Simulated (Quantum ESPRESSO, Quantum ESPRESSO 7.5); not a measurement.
# Complex bands of SrTiO3 (cubic perovskite type) under compression and tension

Wanted: energy, gap and decay constants of SrTiO3 (cubic perovskite type) over a range of lattice constants.

Method: plane-wave DFT, PBE, GBRV ultrasoft pseudopotentials, in Quantum ESPRESSO 7.5.

Report form: the programs' logs are mostly left out.

### Step 1. The structure

Symmetry: Pm-3m, No. 221, cubic system. Conventional cell: a = 3.704 Å, b = 3.704 Å, c = 3.704 Å, α = 90.00°, β = 90.00°, γ = 90.00°. Sr has 12 O at 2.62 Å nearest. Nearest to O lie 2 Ti at 1.85 Å and 4 Sr at 2.62 Å. Nearest to Ti lie 6 O at 1.85 Å. Farther neighbours and most contacts between anions are not listed.

### Step 2. Ground state, a = 3.704 Å

pwcond needs a cell whose third axis lies along the current and stands perpendicular to the other two.

The input, a0.scf.in:

```
&control
  prefix = 'a0.scf'
  outdir = './out'
  pseudo_dir = './pseudo'
  calculation = 'scf'
  tprnfor = .true.
/
&system
  ibrav = 0
  nat = 5
  ntyp = 3
  ecutwfc = 40
  ecutrho = 200
  occupations = 'fixed'
  nbnd = 24
/
&electrons
  conv_thr = 1e-09
  mixing_beta = 0.6
  electron_maxstep = 120
/
ATOMIC_SPECIES
  Sr  87.6200  sr_pbe_v1.uspp.F.UPF
  O   15.9990  o_pbe_v1.2.uspp.F.UPF
  Ti  47.8670  ti_pbe_v1.4.uspp.F.UPF
CELL_PARAMETERS angstrom
  3.70400000000000 0.00000000000000 0.00000000000000
  0.00000000000000 3.70400000000000 0.00000000000000
  0.00000000000000 0.00000000000000 3.70400000000000
ATOMIC_POSITIONS crystal
  Sr  0.000000000000 0.000000000000 0.000000000000
  O   0.500000000000 0.500000000000 0.000000000000
  Ti  0.500000000000 0.500000000000 0.500000000000
  O   0.500000000000 0.000000000000 0.500000000000
  O   0.000000000000 0.500000000000 0.500000000000
K_POINTS automatic
  6 6 6 0 0 0
```

Started as:

```console
> OMP_NUM_THREADS=1 mpirun -n 4 pw.x -nk 4 -in a0.scf.in > a0.scf.out
```

Elapsed: 7.2 s, on 4 MPI ranks of Intel Xeon at 2.70GHz, shared host; peak memory 0.3 GiB; 27 s of CPU time.

This step gave:

```
free energy                          : -3903.7450 eV
valence top, on the run's zero       : 12.48 eV
conduction bottom, on the run's zero : 14.64 eV
gap by band count                    : 2.164 eV
```

### Step 3. Complex band structure, a = 3.704 Å

ikind = 0 solves one period of the crystal for all kz, real and complex, at each energy and k across. ewind and epsproj trim the two-dimensional plane-wave basis; nz1 sets the subslabs.

The input, a0.cbs.in:

```
&inputcond
  outdir = './out'
  prefixl = 'a0.scf'
  band_file = 'a0.cbs'
  ikind = 0
  ewind = 4.0
  epsproj = 1e-05
  nz1 = 7
  energy0 = 4.5
  denergy = -0.1
/
3
  0.00000000 0.00000000 1.00000000
  0.50000000 0.00000000 1.00000000
  0.50000000 0.50000000 1.00000000
56
```

Started as:

```console
> OMP_NUM_THREADS=1 mpirun -n 4 pwcond.x -in a0.cbs.in > a0.cbs.out
```

It took 2.6 min on 4 MPI ranks; peak memory 0.3 GiB.

This step gave:

- peak of the smallest κ at the zone centre: 0.25 Å⁻¹
- energy of the peak at the zone centre: 1.1 eV
- peak of the smallest κ at (1/2, 0): 0.291 Å⁻¹

K across = (0, 0) in the cell's reciprocal vectors; values within 0.0025 1/Å of each other count once, columns are sorted by size at each energy, a dash where no further value was kept. Im kz of the slowest decaying states against energy, zero at the highest filled level of the SCF mesh:

| energy (eV) | decay 1 (Å⁻¹) | decay 2 (Å⁻¹) | decay 3 (Å⁻¹) |
| --- | --- | --- | --- |
| -1.00 | 0.256 | 0.295 | 0.49 |
| -0.80 | 0.301 | 0.339 | 0.451 |
| -0.60 | 0.345 | 0.372 | 0.521 |
| -0.40 | 0.396 | 0.399 | 0.534 |
| -0.20 | 0.016 | 0.42 | 0.456 |
| -0.10 | 0.082 | 0.153 | 0.428 |
| 0.00 | 0.114 | 0.199 | 0.436 |
| 0.10 | 0.137 | 0.225 | 0.444 |
| 0.30 | 0.172 | 0.251 | 0.456 |
| 0.50 | 0.198 | 0.262 | 0.465 |
| 0.70 | 0.219 | 0.264 | 0.473 |
| 0.90 | 0.236 | 0.26 | 0.478 |
| 1.10 | 0.25 | 0.482 | 0.585 |
| 1.30 | 0.236 | 0.261 | 0.484 |
| 1.50 | 0.215 | 0.271 | 0.485 |
| 1.70 | 0.186 | 0.278 | 0.484 |
| 1.80 | 0.168 | 0.281 | 0.483 |
| 2.00 | 0.116 | 0.287 | 0.417 |
| 2.20 | 0.291 | 0.477 | 0.584 |
| 2.40 | 0.293 | 0.471 | 0.58 |
| 2.60 | 0.294 | 0.391 | 0.465 |
| 2.80 | 0.294 | 0.457 | 0.518 |
| 3.00 | 0.293 | 0.447 | 0.556 |
| 3.20 | 0.29 | 0.436 | 0.541 |
| 3.40 | 0.286 | 0.424 | 0.524 |
| 3.60 | 0.281 | 0.41 | 0.503 |
| 3.70 | 0.277 | 0.402 | 0.492 |
| 3.90 | 0.269 | 0.385 | 0.469 |
| 4.10 | 0.259 | 0.365 | 0.443 |
| 4.30 | 0.245 | 0.342 | 0.415 |
| 4.50 | 0.229 | 0.315 | 0.384 |

K across = (1/2, 0) in the cell's reciprocal vectors; values within 0.0025 1/Å of each other count once, columns are sorted by size at each energy, a dash where no further value was kept. The Im kz of the slowest decaying states by energy, zero at the highest filled level of the SCF mesh:

| energy (eV) | decay 1 (Å⁻¹) | decay 2 (Å⁻¹) | decay 3 (Å⁻¹) |
| --- | --- | --- | --- |
| -1.00 | 0.429 | 0.557 | 0.585 |
| -0.80 | 0.476 | 0.602 | 0.96 |
| -0.60 | 0.055 | 0.071 | 0.517 |
| -0.40 | 0.133 | 0.185 | 0.552 |
| -0.20 | 0.175 | 0.235 | 0.584 |
| -0.10 | 0.067 | 0.191 | 0.252 |
| 0.00 | 0.191 | 0.205 | 0.265 |
| 0.10 | 0.217 | 0.267 | 0.276 |
| 0.30 | 0.238 | 0.29 | 0.398 |
| 0.50 | 0.255 | 0.298 | 0.572 |
| 0.70 | 0.27 | 0.3 | 0.585 |
| 0.90 | 0.282 | 0.298 | 0.593 |
| 1.10 | 0.291 | 0.598 | 0.681 |
| 1.30 | 0.279 | 0.3 | 0.601 |
| 1.50 | 0.263 | 0.307 | 0.602 |
| 1.70 | 0.241 | 0.313 | 0.6 |
| 1.80 | 0.228 | 0.315 | 0.599 |
| 2.00 | 0.193 | 0.319 | 0.595 |
| 2.20 | 0.144 | 0.321 | 0.589 |
| 2.40 | 0.044 | 0.323 | 0.581 |
| 2.60 | 0.323 | 0.572 | 0.685 |
| 2.80 | 0.323 | 0.56 | 0.683 |
| 3.00 | 0.321 | 0.547 | 0.68 |
| 3.20 | 0.318 | 0.531 | 0.677 |
| 3.40 | 0.314 | 0.513 | 0.673 |
| 3.60 | 0.309 | 0.491 | 0.67 |
| 3.70 | 0.306 | 0.479 | 0.668 |
| 3.90 | 0.299 | 0.45 | 0.666 |
| 4.10 | 0.29 | 0.414 | 0.665 |
| 4.30 | 0.279 | 0.367 | 0.673 |
| 4.50 | 0.265 | 0.294 | 0.747 |

K across = (1/2, 1/2) in the cell's reciprocal vectors; values within 0.0025 1/Å of each other count once, columns are sorted by size at each energy, a dash where no further value was kept. Table of Im kz of the slowest decaying states by energy, zero at the highest filled level of the SCF mesh:

| energy (eV) | decay 1 (Å⁻¹) | decay 2 (Å⁻¹) | decay 3 (Å⁻¹) |
| --- | --- | --- | --- |
| -1.00 | 0.181 | 0.65 | 1.01 |
| -0.80 | 0.209 | 0.664 | 0.933 |
| -0.60 | 0.233 | 0.676 | 0.838 |
| -0.40 | 0.252 | 0.688 | 0.704 |
| -0.20 | 0.269 | 0.463 | 0.699 |
| -0.10 | 0.053 | 0.277 | 0.704 |
| 0.00 | 0.013 | 0.284 | 0.709 |
| 0.10 | 0.136 | 0.29 | 0.414 |
| 0.30 | 0.229 | 0.302 | 0.647 |
| 0.50 | 0.29 | 0.313 | 0.733 |
| 0.70 | 0.322 | 0.336 | 0.742 |
| 0.90 | 0.33 | 0.374 | 0.75 |
| 1.10 | 0.337 | 0.405 | 0.758 |
| 1.30 | 0.343 | 0.432 | 0.765 |
| 1.50 | 0.348 | 0.455 | 0.773 |
| 1.70 | 0.352 | 0.475 | 0.779 |
| 1.80 | 0.354 | 0.484 | 0.782 |
| 2.00 | 0.356 | 0.501 | 0.788 |
| 2.20 | 0.358 | 0.515 | 0.794 |
| 2.40 | 0.36 | 0.528 | 0.799 |
| 2.60 | 0.36 | 0.538 | 0.804 |
| 2.80 | 0.36 | 0.548 | 0.809 |
| 3.00 | 0.359 | 0.555 | 0.801 |
| 3.20 | 0.358 | 0.562 | 0.755 |
| 3.40 | 0.355 | 0.567 | 0.707 |
| 3.60 | 0.352 | 0.57 | 0.655 |
| 3.70 | 0.35 | 0.572 | 0.627 |
| 3.90 | 0.346 | 0.567 | 0.574 |
| 4.10 | 0.341 | 0.498 | 0.576 |
| 4.30 | 0.335 | 0.415 | 0.577 |
| 4.50 | 0.303 | 0.328 | 0.577 |

### Step 4. Ground state, a = 3.763 Å

a1.scf.in is the input of step 2 with these lines changed:

```diff
@@ -1,3 +1,3 @@
 &control
-  prefix = 'a0.scf'
+  prefix = 'a1.scf'
   outdir = './out'
@@ -26,5 +26,5 @@
 CELL_PARAMETERS angstrom
-  3.70400000000000 0.00000000000000 0.00000000000000
-  0.00000000000000 3.70400000000000 0.00000000000000
-  0.00000000000000 0.00000000000000 3.70400000000000
+  3.76300000000000 0.00000000000000 0.00000000000000
+  0.00000000000000 3.76300000000000 0.00000000000000
+  0.00000000000000 0.00000000000000 3.76300000000000
 ATOMIC_POSITIONS crystal
```

Started as:

```console
> OMP_NUM_THREADS=1 mpirun -n 4 pw.x -nk 4 -in a1.scf.in > a1.scf.out
```

Run time: 7.8 s. Hardware: 4 MPI ranks; peak memory 0.31 GiB; 29 s of CPU time.

This step gave:

| Quantity | Value |
| --- | --- |
| free energy | -3904.3436 eV |
| valence top, on the run's zero | 11.72 eV |
| conduction bottom, on the run's zero | 13.81 eV |
| gap by band count | 2.088 eV |

### Step 5. Complex band structure, a = 3.763 Å

a1.cbs.in is the input of step 3 with these lines changed:

```diff
@@ -2,4 +2,4 @@
   outdir = './out'
-  prefixl = 'a0.scf'
-  band_file = 'a0.cbs'
+  prefixl = 'a1.scf'
+  band_file = 'a1.cbs'
   ikind = 0
```

Started as:

```console
> OMP_NUM_THREADS=1 mpirun -n 4 pwcond.x -in a1.cbs.in > a1.cbs.out
```

It took 2.7 min on 4 MPI ranks; peak memory 0.3 GiB.

Numbers from this step:

| Property | Result |
| --- | --- |
| peak of the smallest κ at the zone centre | 0.249 Å⁻¹ |
| peak of the smallest κ at (1/2, 0) | 0.29 Å⁻¹ |
| peak of the smallest κ at (1/2, 1/2) | 0.355 Å⁻¹ |

### Step 6. Self-consistent run, a = 3.822 Å

a2.scf.in is the input of step 4 with these lines changed:

```diff
@@ -1,3 +1,3 @@
 &control
-  prefix = 'a1.scf'
+  prefix = 'a2.scf'
   outdir = './out'
@@ -26,5 +26,5 @@
 CELL_PARAMETERS angstrom
-  3.76300000000000 0.00000000000000 0.00000000000000
-  0.00000000000000 3.76300000000000 0.00000000000000
-  0.00000000000000 0.00000000000000 3.76300000000000
+  3.82200000000000 0.00000000000000 0.00000000000000
+  0.00000000000000 3.82200000000000 0.00000000000000
+  0.00000000000000 0.00000000000000 3.82200000000000
 ATOMIC_POSITIONS crystal
```

Started as:

```console
> OMP_NUM_THREADS=1 mpirun -n 4 pw.x -nk 4 -in a2.scf.in > a2.scf.out
```

It took 7.4 s on 4 MPI ranks; peak memory 0.31 GiB; 28 s of CPU time.

Numbers from this step:

| Item | Value |
| --- | --- |
| free energy | -3904.7378 eV |
| valence top, on the run's zero | 11.00 eV |
| conduction bottom, on the run's zero | 13.01 eV |
| gap by band count | 2.007 eV |

The run needed 12 iterations to bring the estimated error under 1e-09 Ry.

### Step 7. Complex bands with pwcond.x, a = 3.822 Å

a2.cbs.in is the input of step 5 with these lines changed:

```diff
@@ -2,4 +2,4 @@
   outdir = './out'
-  prefixl = 'a1.scf'
-  band_file = 'a1.cbs'
+  prefixl = 'a2.scf'
+  band_file = 'a2.cbs'
   ikind = 0
```

Started as:

```console
> OMP_NUM_THREADS=1 mpirun -n 4 pwcond.x -in a2.cbs.in > a2.cbs.out
```

Run time: 2.8 min. Hardware: 4 MPI ranks; peak memory 0.31 GiB; 11 min of CPU time.

Numbers from this step:

| Item | Value |
| --- | --- |
| peak of the smallest κ at the zone centre | 0.25 Å⁻¹ |
| energy of the peak at the zone centre | 1 eV |
| peak of the smallest κ at (1/2, 0) | 0.289 Å⁻¹ |
| peak of the smallest κ at (1/2, 1/2) | 0.349 Å⁻¹ |

### Step 8. Self-consistent run, a = 3.881 Å

a3.scf.in is the input of step 6 with these lines changed:

```diff
@@ -1,3 +1,3 @@
 &control
-  prefix = 'a2.scf'
+  prefix = 'a3.scf'
   outdir = './out'
@@ -26,5 +26,5 @@
 CELL_PARAMETERS angstrom
-  3.82200000000000 0.00000000000000 0.00000000000000
-  0.00000000000000 3.82200000000000 0.00000000000000
-  0.00000000000000 0.00000000000000 3.82200000000000
+  3.88100000000000 0.00000000000000 0.00000000000000
+  0.00000000000000 3.88100000000000 0.00000000000000
+  0.00000000000000 0.00000000000000 3.88100000000000
 ATOMIC_POSITIONS crystal
```

Started as:

```console
> OMP_NUM_THREADS=1 mpirun -n 4 pw.x -nk 4 -in a3.scf.in > a3.scf.out
```

Run time: 7.1 s. Hardware: 4 MPI ranks; peak memory 0.32 GiB.

Numbers from this step:

```
free energy                          : -3904.9558 eV
valence top, on the run's zero       : 10.33 eV
conduction bottom, on the run's zero : 12.25 eV
gap by band count                    : 1.922 eV
```

### Step 9. Complex band structure, a = 3.881 Å

a3.cbs.in is the input of step 7 with these lines changed:

```diff
@@ -2,4 +2,4 @@
   outdir = './out'
-  prefixl = 'a2.scf'
-  band_file = 'a2.cbs'
+  prefixl = 'a3.scf'
+  band_file = 'a3.cbs'
   ikind = 0
```

Started as:

```console
> OMP_NUM_THREADS=1 mpirun -n 4 pwcond.x -in a3.cbs.in > a3.cbs.out
```

Wall time 2.9 min (4 MPI ranks); peak memory 0.31 GiB.

Read from the output:

```
peak of the smallest κ at (1/2, 0)   : 0.288 Å⁻¹
peak of the smallest κ at (1/2, 1/2) : 0.344 Å⁻¹
```

### Step 10. Self-consistent run, a = 3.94 Å

a4.scf.in is the input of step 8 with these lines changed:

```diff
@@ -1,3 +1,3 @@
 &control
-  prefix = 'a3.scf'
+  prefix = 'a4.scf'
   outdir = './out'
@@ -26,5 +26,5 @@
 CELL_PARAMETERS angstrom
-  3.88100000000000 0.00000000000000 0.00000000000000
-  0.00000000000000 3.88100000000000 0.00000000000000
-  0.00000000000000 0.00000000000000 3.88100000000000
+  3.94000000000000 0.00000000000000 0.00000000000000
+  0.00000000000000 3.94000000000000 0.00000000000000
+  0.00000000000000 0.00000000000000 3.94000000000000
 ATOMIC_POSITIONS crystal
```

Started as:

```console
> OMP_NUM_THREADS=1 mpirun -n 4 pw.x -nk 4 -in a4.scf.in > a4.scf.out
```

Elapsed: 6.7 s, on 4 MPI ranks; peak memory 0.32 GiB; 25 s of CPU time.

Read from the output:

```
free energy                          : -3905.0219 eV
valence top, on the run's zero       : 9.689 eV
conduction bottom, on the run's zero : 11.52 eV
gap by band count                    : 1.835 eV
```

### Step 11. Complex bands with pwcond.x, a = 3.94 Å

a4.cbs.in is the input of step 9 with these lines changed:

```diff
@@ -2,4 +2,4 @@
   outdir = './out'
-  prefixl = 'a3.scf'
-  band_file = 'a3.cbs'
+  prefixl = 'a4.scf'
+  band_file = 'a4.cbs'
   ikind = 0
```

Started as:

```console
> OMP_NUM_THREADS=1 mpirun -n 4 pwcond.x -in a4.cbs.in > a4.cbs.out
```

The job ended after 2.8 min (4 MPI ranks; peak memory 0.31 GiB).

This step gave:

```
peak of the smallest κ at the zone centre : 0.245 Å⁻¹
energy of the peak at the zone centre     : 0.9 eV
peak of the smallest κ at (1/2, 0)        : 0.285 Å⁻¹
peak of the smallest κ at (1/2, 1/2)      : 0.337 Å⁻¹
```

K across = (0, 0) in the cell's reciprocal vectors; values within 0.0025 1/Å of each other count once, columns are sorted by size at each energy, a dash where no further value was kept. Im kz of the slowest decaying states against energy, zero at the highest filled level of the SCF mesh:

| energy (eV) | decay 1 (Å⁻¹) | decay 2 (Å⁻¹) | decay 3 (Å⁻¹) |
| --- | --- | --- | --- |
| -1.00 | 0.149 | 0.185 | 0.486 |
| -0.80 | 0.239 | 0.28 | 0.325 |
| -0.60 | 0.315 | 0.338 | 0.514 |
| -0.40 | 0.379 | 0.406 | 0.524 |
| -0.20 | 0.107 | 0.183 | 0.41 |
| -0.10 | 0.133 | 0.215 | 0.423 |
| 0.00 | 0.154 | 0.235 | 0.435 |
| 0.10 | 0.171 | 0.248 | 0.445 |
| 0.30 | 0.197 | 0.262 | 0.462 |
| 0.50 | 0.217 | 0.266 | 0.475 |
| 0.70 | 0.233 | 0.263 | 0.485 |
| 0.90 | 0.245 | 0.253 | 0.493 |
| 1.10 | 0.236 | 0.255 | 0.499 |
| 1.30 | 0.211 | 0.262 | 0.502 |
| 1.50 | 0.175 | 0.266 | 0.504 |
| 1.70 | 0.116 | 0.269 | 0.442 |
| 1.80 | 0.062 | 0.244 | 0.27 |
| 2.00 | 0.129 | 0.27 | 0.501 |
| 2.20 | 0.268 | 0.486 | 0.497 |
| 2.40 | 0.264 | 0.492 | 0.526 |
| 2.60 | 0.259 | 0.485 | 0.518 |
| 2.80 | 0.251 | 0.477 | 0.508 |
| 3.00 | 0.24 | 0.467 | 0.497 |
| 3.20 | 0.226 | 0.455 | 0.485 |
| 3.40 | 0.209 | 0.442 | 0.471 |
| 3.60 | 0.186 | 0.427 | 0.456 |
| 3.70 | 0.07 | 0.171 | 0.418 |
| 3.90 | 0.134 | 0.191 | 0.398 |
| 4.10 | 0.07 | 0.256 | 0.366 |
| 4.30 | 0.305 | 0.365 | 0.384 |
| 4.50 | 0.332 | 0.345 | 0.355 |

### Step 12. Self-consistent run, a = 3.999 Å

a5.scf.in is the input of step 10 with these lines changed:

```diff
@@ -1,3 +1,3 @@
 &control
-  prefix = 'a4.scf'
+  prefix = 'a5.scf'
   outdir = './out'
@@ -26,5 +26,5 @@
 CELL_PARAMETERS angstrom
-  3.94000000000000 0.00000000000000 0.00000000000000
-  0.00000000000000 3.94000000000000 0.00000000000000
-  0.00000000000000 0.00000000000000 3.94000000000000
+  3.99900000000000 0.00000000000000 0.00000000000000
+  0.00000000000000 3.99900000000000 0.00000000000000
+  0.00000000000000 0.00000000000000 3.99900000000000
 ATOMIC_POSITIONS crystal
```

Started as:

```console
> OMP_NUM_THREADS=1 mpirun -n 4 pw.x -nk 4 -in a5.scf.in > a5.scf.out
```

Run time: 7 s. Hardware: 4 MPI ranks; peak memory 0.33 GiB.

Read from the output:

| Property | Result |
| --- | --- |
| free energy | -3904.9574 eV |
| valence top, on the run's zero | 9.088 eV |
| conduction bottom, on the run's zero | 10.83 eV |
| gap by band count | 1.747 eV |

### Step 13. Complex band structure, a = 3.999 Å

a5.cbs.in is the input of step 11 with these lines changed:

```diff
@@ -2,4 +2,4 @@
   outdir = './out'
-  prefixl = 'a4.scf'
-  band_file = 'a4.cbs'
+  prefixl = 'a5.scf'
+  band_file = 'a5.cbs'
   ikind = 0
```

Started as:

```console
> OMP_NUM_THREADS=1 mpirun -n 4 pwcond.x -in a5.cbs.in > a5.cbs.out
```

It took 2.9 min on 4 MPI ranks; peak memory 0.31 GiB.

This step gave:

* peak of the smallest κ at the zone centre: 0.244 Å⁻¹
* peak of the smallest κ at (1/2, 0): 0.282 Å⁻¹
* peak of the smallest κ at (1/2, 1/2): 0.332 Å⁻¹

### Step 14. Ground state, a = 4.058 Å

a6.scf.in is the input of step 12 with these lines changed:

```diff
@@ -1,3 +1,3 @@
 &control
-  prefix = 'a5.scf'
+  prefix = 'a6.scf'
   outdir = './out'
@@ -26,5 +26,5 @@
 CELL_PARAMETERS angstrom
-  3.99900000000000 0.00000000000000 0.00000000000000
-  0.00000000000000 3.99900000000000 0.00000000000000
-  0.00000000000000 0.00000000000000 3.99900000000000
+  4.05800000000000 0.00000000000000 0.00000000000000
+  0.00000000000000 4.05800000000000 0.00000000000000
+  0.00000000000000 0.00000000000000 4.05800000000000
 ATOMIC_POSITIONS crystal
```

Started as:

```console
> OMP_NUM_THREADS=1 mpirun -n 4 pw.x -nk 4 -in a6.scf.in > a6.scf.out
```

The job ended after 6.9 s (4 MPI ranks; peak memory 0.33 GiB).

This step gave:

* free energy: -3904.7805 eV
* valence top, on the run's zero: 8.521 eV
* conduction bottom, on the run's zero: 10.18 eV
* gap by band count: 1.658 eV

### Step 15. Complex band structure, a = 4.058 Å

a6.cbs.in is the input of step 13 with these lines changed:

```diff
@@ -2,4 +2,4 @@
   outdir = './out'
-  prefixl = 'a5.scf'
-  band_file = 'a5.cbs'
+  prefixl = 'a6.scf'
+  band_file = 'a6.cbs'
   ikind = 0
```

Started as:

```console
> OMP_NUM_THREADS=1 mpirun -n 4 pwcond.x -in a6.cbs.in > a6.cbs.out
```

It took 3.2 min on 4 MPI ranks; peak memory 0.32 GiB; 13 min of CPU time.

This step gave:

| Item | Value |
| --- | --- |
| peak of the smallest κ at the zone centre | 0.243 Å⁻¹ |
| peak of the smallest κ at (1/2, 0) | 0.279 Å⁻¹ |
| peak of the smallest κ at (1/2, 1/2) | 0.325 Å⁻¹ |

### Step 16. Ground state, a = 4.117 Å

a7.scf.in is the input of step 14 with these lines changed:

```diff
@@ -1,3 +1,3 @@
 &control
-  prefix = 'a6.scf'
+  prefix = 'a7.scf'
   outdir = './out'
@@ -26,5 +26,5 @@
 CELL_PARAMETERS angstrom
-  4.05800000000000 0.00000000000000 0.00000000000000
-  0.00000000000000 4.05800000000000 0.00000000000000
-  0.00000000000000 0.00000000000000 4.05800000000000
+  4.11700000000000 0.00000000000000 0.00000000000000
+  0.00000000000000 4.11700000000000 0.00000000000000
+  0.00000000000000 0.00000000000000 4.11700000000000
 ATOMIC_POSITIONS crystal
```

Started as:

```console
> OMP_NUM_THREADS=1 mpirun -n 4 pw.x -nk 4 -in a7.scf.in > a7.scf.out
```

Elapsed: 9.4 s, on 4 MPI ranks; peak memory 0.34 GiB.

Numbers from this step:

* free energy: -3904.5084 eV
* valence top, on the run's zero: 7.986 eV
* conduction bottom, on the run's zero: 9.555 eV
* gap by band count: 1.570 eV

### Step 17. Complex band structure, a = 4.117 Å

a7.cbs.in is the input of step 15 with these lines changed:

```diff
@@ -2,4 +2,4 @@
   outdir = './out'
-  prefixl = 'a6.scf'
-  band_file = 'a6.cbs'
+  prefixl = 'a7.scf'
+  band_file = 'a7.cbs'
   ikind = 0
```

Started as:

```console
> OMP_NUM_THREADS=1 mpirun -n 4 pwcond.x -in a7.cbs.in > a7.cbs.out
```

Elapsed: 3.6 min, on 4 MPI ranks; peak memory 0.33 GiB; 14 min of CPU time.

This step gave:

- peak of the smallest κ at the zone centre: 0.236 Å⁻¹
- energy of the peak at the zone centre: 0.8 eV
- peak of the smallest κ at (1/2, 0): 0.273 Å⁻¹
- peak of the smallest κ at (1/2, 1/2): 0.319 Å⁻¹

(Part 1 of 2 ends here.)

[Logs are printed without paths, hosts, clocks, repeated set-up lines and the standing remarks that a program may print on its own settings, such as how far it seeks lower states.]

[Hosts, paths, dates, database ids (printed as entryN), source tags and the programs' standing remarks are cut or masked in the printed files.]

[Maps of the electrostatic potential energy from the unnamed code leave out the sawtooth potential of an applied field or a dipole correction, so their vacuum need not be flat; planar profiles and work functions include it.]
